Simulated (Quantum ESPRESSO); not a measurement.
**CrClO: non-collinear starts**

Aim: see whether a non-collinear arrangement of the moments of CrClO lies under the collinear ones.

Calculated with Quantum ESPRESSO 7.5; LDA with U = 3.5 eV on Cr d (ortho-atomic projectors); plane waves with GBRV 1.5 LDA potentials, no spin-orbit coupling.

### Step 1. Set-up

It takes space group Pmmn (No. 59, orthorhombic). Conventional cell: a = 3.190 Å, b = 3.867 Å, c = 7.952 Å, α = 90.00°, β = 90.00°, γ = 90.00°. Nearest to Cr lie 4 O at 1.98 to 2.03 Å and 2 Cl at 2.32 Å. Cl has 2 Cr at 2.32 Å nearest. Nearest to O lie 4 Cr at 1.98 to 2.03 Å. Farther neighbours and most contacts between anions are not listed.

The cell comes from Materials Project 2023-11-01, a database of computed structures, and need not be the stable phase.

### Step 2. Start 1: collinear parallel

pw.in

```
&CONTROL
  calculation = 'scf'
  prefix = 'pwscf'
  outdir = './tmp'
  pseudo_dir = './pseudo'
  disk_io = 'nowf'
/
&SYSTEM
  ibrav = 0
  celldm(1) = 8
  nat = 6
  ntyp = 3
  ecutwfc = 34
  ecutrho = 238
  nbnd = 74
  occupations = 'smearing'
  smearing = 'fd'
  degauss = 0.00999582
  noncolin = .true.
  starting_magnetization(1) = 0.2143
  angle1(1) = 0
  angle2(1) = 0
  starting_magnetization(2) = 0
  starting_magnetization(3) = 0
  nosym = .true.
/
&ELECTRONS
  conv_thr = 1.2d-08
  electron_maxstep = 150
  mixing_beta = 0.3
/
ATOMIC_SPECIES
Cr     51.9961 cr_lda_v1.5.uspp.F.UPF
Cl     35.4500 cl_lda_v1.4.uspp.F.UPF
O      15.9990 o_lda_v1.2.uspp.F.UPF
CELL_PARAMETERS alat
   0.7535461548307    0.0000000000000    0.0000000000000
   0.0000000000000    0.9133425581106    0.0000000000000
   0.0000000000000    0.0000000000000    1.8784965310651
ATOMIC_POSITIONS crystal
Cr      0.0000000000    0.0000000000    0.1060403200
Cr      0.5000000000    0.5000000000    0.8939596800
Cl      0.0000000000    0.5000000000    0.6814219400
Cl      0.5000000000    0.0000000000    0.3185780600
O       0.5000000000    0.0000000000    0.9478179000
O       0.0000000000    0.5000000000    0.0521821000
K_POINTS automatic
4 4 2 0 0 0
HUBBARD {ortho-atomic}
U Cr-3d 3.5000
```

Launch:

```console
> OMP_NUM_THREADS=1 mpirun -n 2 pw.x -nk 2 -in pw.in > pw.out
```

Log:

```text
Program PWSCF v.7.5 starts

     K-points division:     npool     =       2
     Subspace diagonalization in iterative solution of the eigenvalue problem:

     bravais-lattice index     =            0
     lattice parameter (alat)  =       8.0000  a.u.
     unit-cell volume          =     661.9481 (a.u.)^3
     number of atoms/cell      =            6
     number of atomic types    =            3
     number of electrons       =        54.00
     number of Kohn-Sham states=           74
     kinetic-energy cutoff     =      34.0000  Ry
     charge density cutoff     =     238.0000  Ry
     scf convergence threshold =      1.2E-08
     mixing beta               =       0.3000
     number of iterations used =            8  plain     mixing
     Exchange-correlation= SLA  PZ   NOGX NOGC
                           (   1   1   0   0   0   0   0)
     Noncollinear calculation without spin-orbit

     Hubbard projectors: ortho-atomic
     Hubbard parameters of DFT+U (Dudarev formulation) in eV:
     U(Cr-3d) =  3.5000

     Internal variables: lda_plus_u =T, lda_plus_u_kind = 0

     Internal variables: orbital_resolved =F, hub_pot_fix =F, apply_U = F

     celldm(1)=   8.000000  celldm(2)=   0.000000  celldm(3)=   0.000000
     celldm(4)=   0.000000  celldm(5)=   0.000000  celldm(6)=   0.000000

     crystal axes: (cart. coord. in units of alat)
               a(1) = (   0.753546   0.000000   0.000000 )
               a(2) = (   0.000000   0.913343   0.000000 )
               a(3) = (   0.000000   0.000000   1.878497 )

     reciprocal axes: (cart. coord. in units 2 pi/alat)
               b(1) = (  1.327059  0.000000  0.000000 )
               b(2) = (  0.000000  1.094879  0.000000 )
               b(3) = (  0.000000  0.000000  0.532341 )

     PseudoPot. # 1 for Cr read from file:
     cr_lda_v1.5.uspp.F.UPF
     Pseudo is Ultrasoft + core correction, Zval = 14.0

     PseudoPot. # 2 for Cl read from file:
     cl_lda_v1.4.uspp.F.UPF
     Pseudo is Ultrasoft + core correction, Zval =  7.0

     PseudoPot. # 3 for O  read from file:
     o_lda_v1.2.uspp.F.UPF
     Pseudo is Ultrasoft + core correction, Zval =  6.0

     atomic species   valence    mass     pseudopotential
     Cr               14.00    51.99610     Cr( 1.00)
     Cl                7.00    35.45000     Cl( 1.00)
     O                 6.00    15.99900     O ( 1.00)

     No symmetry found

   Cartesian axes

     site n.     atom                  positions (alat units)
         1        Cr     tau(   1) = (   0.0000000   0.0000000   0.1991964  )
         2        Cr     tau(   2) = (   0.3767731   0.4566713   1.6793002  )
         3        Cl     tau(   3) = (   0.0000000   0.4566713   1.2800488  )
         4        Cl     tau(   4) = (   0.3767731   0.0000000   0.5984478  )
         5        O      tau(   5) = (   0.3767731   0.0000000   1.7804726  )
         6        O      tau(   6) = (   0.0000000   0.4566713   0.0980239  )

     number of k points=    32  Fermi-Dirac smearing, width (Ry)=  0.0100
                       cart. coord. in units 2pi/alat
        k(    1) = (   0.0000000   0.0000000   0.0000000), wk =   0.0312500
        k(    2) = (   0.0000000   0.0000000  -0.2661703), wk =   0.0312500
        k(    3) = (   0.0000000   0.2737199   0.0000000), wk =   0.0312500
        k(    4) = (   0.0000000   0.2737199  -0.2661703), wk =   0.0312500
        k(    5) = (   0.0000000  -0.5474397   0.0000000), wk =   0.0312500
        [... 27 further k-points ...]

     Dense  grid:    41023 G-vectors     FFT dimensions: (  30,  36,  75)

     Smooth grid:    17759 G-vectors     FFT dimensions: (  24,  27,  60)

     Check: negative core charge=   -0.000008
     Generating pointlists ...
     new r_m :   0.1929 (alat units)  1.5436 (a.u.) for type    1
     new r_m :   0.2264 (alat units)  1.8116 (a.u.) for type    2
     new r_m :   0.1929 (alat units)  1.5436 (a.u.) for type    3

     Initial potential from superposition of free atoms

     starting charge      52.0000, renormalised to      54.0000

     negative rho (up, down):  3.568E-02 0.000E+00

     STARTING HUBBARD OCCUPATIONS:

     ================= HUBBARD OCCUPATIONS ================
     ------------------------ ATOM    1 ------------------------
     Tr[ns(  1)] (up, down, total) =   3.40000  0.00000  3.40000
     [... lines left out ...]
     Atomic magnetic moment mx, my, mz =     0.000000    0.000000    3.400000
     ------------------------ ATOM    2 ------------------------
     Tr[ns(  2)] (up, down, total) =   3.40000  0.00000  3.40000
     [... lines left out ...]
     Atomic magnetic moment mx, my, mz =     0.000000    0.000000    3.400000

     Number of occupied Hubbard levels =    6.8000

 ==============================================================================
     atom number    1 relative position :    0.0000   0.0000   0.1992
     charge :    11.120806  (integrated on a sphere of radius 0.193)
     magnetization :          0.000000    0.000000    2.358125
     magnetization/charge:    0.000000    0.000000    0.212046
     polar coord.: r, theta, phi [deg] :     2.358125    0.000000  360.000000

 ==============================================================================

[...]
------------------------ ATOM    2 ------------------------
     Tr[ns(  2)] (up, down, total) =   3.47670  0.37817  3.85487
     [... lines left out ...]
     Atomic magnetic moment mx, my, mz =    -0.000026    0.000057    3.098539

     Number of occupied Hubbard levels =    7.7097

     negative rho (up, down):  3.501E-02 0.000E+00

     total energy              =    -481.94358488 Ry
     estimated scf accuracy    <       1.43277695 Ry

     total magnetization       =     0.00    -0.00     6.00 Bohr mag/cell
     absolute magnetization    =     6.52 Bohr mag/cell

     iteration #  2     ecut=    34.00 Ry     beta= 0.30
     Davidson diagonalization with overlap
     ethr =  2.65E-03,  avg # of iterations =  2.5

     negative rho (up, down):  3.450E-02 0.000E+00

     total energy              =    -482.19114616 Ry
     estimated scf accuracy    <       0.12698090 Ry

     total magnetization       =     0.00     0.00     6.00 Bohr mag/cell
     absolute magnetization    =     6.36 Bohr mag/cell

     [... further iterations left out ...]

     iteration # 12     ecut=    34.00 Ry     beta= 0.30
     Davidson diagonalization with overlap
     ethr =  3.72E-10,  avg # of iterations =  2.0

     negative rho (up, down):  3.308E-02 0.000E+00

     total energy              =    -482.21249916 Ry
     estimated scf accuracy    <       0.00000001 Ry

     total magnetization       =     0.00     0.00     6.00 Bohr mag/cell
     absolute magnetization    =     6.45 Bohr mag/cell

     iteration # 13     ecut=    34.00 Ry     beta= 0.30
     Davidson diagonalization with overlap
     ethr =  2.32E-11,  avg # of iterations =  4.2

     negative rho (up, down):  3.308E-02 0.000E+00

 ==============================================================================
     atom number    1 relative position :    0.0000   0.0000   0.1992
     charge :    10.872352  (integrated on a sphere of radius 0.193)
     magnetization :          0.000024   -0.000002    2.503478
     magnetization/charge:    0.000002   -0.000000    0.230261
     polar coord.: r, theta, phi [deg] :     2.503478    0.000545   -4.994002

 ==============================================================================

 ==============================================================================
     atom number    2 relative position :    0.3768   0.4567   1.6793
     charge :    10.872367  (integrated on a sphere of radius 0.193)
     magnetization :         -0.000012    0.000031    2.503484
     magnetization/charge:   -0.000001    0.000003    0.230261
     polar coord.: r, theta, phi [deg] :     2.503484    0.000760  111.648912

 ==============================================================================

 ==============================================================================
     atom number    3 relative position :    0.0000   0.4567   1.2800
     charge :     5.028765  (integrated on a sphere of radius 0.226)
     magnetization :          0.000000   -0.000000   -0.025791
     magnetization/charge:    0.000000   -0.000000   -0.005129
     polar coord.: r, theta, phi [deg] :     0.025791  179.999259  -69.046740

 ==============================================================================

 ==============================================================================
     atom number    4 relative position :    0.3768   0.0000   0.5984
     charge :     5.028768  (integrated on a sphere of radius 0.226)
     magnetization :         -0.000000    0.000000   -0.025791
     magnetization/charge:   -0.000000    0.000000   -0.005129
     polar coord.: r, theta, phi [deg] :     0.025791  179.999469  174.117747

 ==============================================================================

 ==============================================================================
     atom number    5 relative position :    0.3768   0.0000   1.7805
     charge :     5.466453  (integrated on a sphere of radius 0.193)
     magnetization :         -0.000000   -0.000000   -0.046126
     magnetization/charge:   -0.000000   -0.000000   -0.008438
     polar coord.: r, theta, phi [deg] :     0.046126  179.999657 -143.042898

 ==============================================================================

 ==============================================================================
     atom number    6 relative position :    0.0000   0.4567   0.0980
     charge :     5.466447  (integrated on a sphere of radius 0.193)
     magnetization :          0.000000   -0.000000   -0.046127
     magnetization/charge:    0.000000   -0.000000   -0.008438
     polar coord.: r, theta, phi [deg] :     0.046127  179.999600  -84.806590

 ==============================================================================

     End of self-consistent calculation

     ================= HUBBARD OCCUPATIONS ================
     ------------------------ ATOM    1 ------------------------
     Tr[ns(  1)] (up, down, total) =   3.63559  0.56543  4.20103
     [... lines left out ...]
     Atomic magnetic moment mx, my, mz =     0.000029   -0.000003    3.070160
     ------------------------ ATOM    2 ------------------------
     Tr[ns(  2)] (up, down, total) =   3.63560  0.56544  4.20104
     [... lines left out ...]
     Atomic magnetic moment mx, my, mz =    -0.000015    0.000038    3.070163

     Number of occupied Hubbard levels =    8.4021
     [... lines left out ...]
     the Fermi energy is     6.4789 ev

!    total energy              =    -482.21249926 Ry
     estimated scf accuracy    <          5.3E-09 Ry
     smearing contrib. (-TS)   =      -0.00005338 Ry
     internal energy E=F+TS    =    -482.21244588 Ry

     The total energy is F=E-TS. E is the sum of the following terms:
     one-electron contribution =    -492.42165487 Ry
     hartree contribution      =     264.11816194 Ry
     xc contribution           =     -77.61731359 Ry
     ewald contribution        =    -176.53968916 Ry
     Hubbard energy            =       0.24804980 Ry

     total magnetization       =     0.00     0.00     6.00 Bohr mag/cell
     absolute magnetization    =     6.45 Bohr mag/cell

     convergence has been achieved in  13 iterations

=------------------------------------------------------------------------------=
   JOB DONE.
=------------------------------------------------------------------------------=
```

Run time: 2.5 min. Hardware: 2 MPI ranks of Arm Neoverse V1, shared host; peak memory 0.57 GiB.

Spin moment in the atom's sphere by atom:

| atom | x (μB) | y (μB) | z (μB) | size |
| --- | --- | --- | --- | --- |
| Cr1 | 0.00 | 0.00 | 2.50 | 2.50 |
| Cr2 | 0.00 | 0.00 | 2.50 | 2.50 |
| Cl3 | 0.00 | 0.00 | -0.03 | 0.03 |
| Cl4 | 0.00 | 0.00 | -0.03 | 0.03 |
| O5 | 0.00 | 0.00 | -0.05 | 0.05 |
| O6 | 0.00 | 0.00 | -0.05 | 0.05 |

Read from the output:

```yaml
smearing_term_ts: 7.26e-4 eV
magnetization: 0, 0, 6 μB
absolute_magnetization: 6.451 μB
final_state: ferromagnetic
```

### Step 3. Start 2: random 1

pw.in: that of step 2 with these lines changed.

```diff
@@ -11,3 +11,3 @@
   nat = 6
-  ntyp = 3
+  ntyp = 4
   ecutwfc = 34
@@ -20,6 +20,9 @@
   starting_magnetization(1) = 0.2143
-  angle1(1) = 0
-  angle2(1) = 0
-  starting_magnetization(2) = 0
+  angle1(1) = 88.739
+  angle2(1) = 174.432
+  starting_magnetization(2) = 0.2142
+  angle1(2) = 160.603
+  angle2(2) = 104.12
   starting_magnetization(3) = 0
+  starting_magnetization(4) = 0
   nosym = .true.
@@ -32,3 +35,4 @@
 ATOMIC_SPECIES
-Cr     51.9961 cr_lda_v1.5.uspp.F.UPF
+Cr1    51.9961 cr_lda_v1.5.uspp.F.UPF
+Cr2    51.9961 cr_lda_v1.5.uspp.F.UPF
 Cl     35.4500 cl_lda_v1.4.uspp.F.UPF
@@ -40,4 +44,4 @@
 ATOMIC_POSITIONS crystal
-Cr      0.0000000000    0.0000000000    0.1060403200
-Cr      0.5000000000    0.5000000000    0.8939596800
+Cr1     0.0000000000    0.0000000000    0.1060403200
+Cr2     0.5000000000    0.5000000000    0.8939596800
 Cl      0.0000000000    0.5000000000    0.6814219400
@@ -49,2 +53,3 @@
 HUBBARD {ortho-atomic}
-U Cr-3d 3.5000
+U Cr1-3d 3.5000
+U Cr2-3d 3.5000
```

Log:

```text
     [... lines left out ...]
Program PWSCF v.7.5 starts
     [... lines left out ...]
     number of atoms/cell      =            6
     [... lines left out ...]
     number of electrons       =        54.00
     number of Kohn-Sham states=           74
     kinetic-energy cutoff     =      34.0000  Ry
     charge density cutoff     =     238.0000  Ry
     scf convergence threshold =      1.2E-08
     [... lines left out ...]
     Noncollinear calculation without spin-orbit
     [... lines left out ...]
     No symmetry found
     [... lines left out ...]
     number of k points=    32  Fermi-Dirac smearing, width (Ry)=  0.0100
     [... lines left out ...]
     iteration #108     ecut=    34.00 Ry     beta= 0.30
     [... lines left out ...]
[key lines of the parts left out:]
total magnetization       =    -3.47     1.35    -2.97 Bohr mag/cell
total energy              =    -482.17093474 Ry
```

It took 31 min on 2 MPI ranks; peak memory 0.58 GiB.

Residual by cycle:

cycle, log10 residual and a bar from the least value:
```
        1        1.3 ##############################
       11       -4.3 
       20       -4.2 #
       30       -4.2 #
       40       -4.1 #
       49       -3.2 ######
       59       -3.2 ######
       68       -3.1 ######
       78       -1.5 ###############
       88       -1.9 #############
       97       -2.4 ##########
      107       -4.3
```

The run was cut off at its time limit.

After 107 cycles the residual stands at 4.7e-5.

(Continued in part 2 of 2.)

[Logs and program files are shortened in this print: banners, set-up blocks, solver, clock and traceback lines can be left out without a mark of their own.]

[Logs are printed without paths, hosts, clocks, repeated set-up lines and the standing remarks that a program may print on its own settings, such as how far it seeks lower states.]

[Hosts, paths, dates, database ids (printed as entryN), source tags and the programs' standing remarks are cut or masked in the printed files.]

[Where a cell is said to come from a database of computed structures, the database is the Materials Project.]
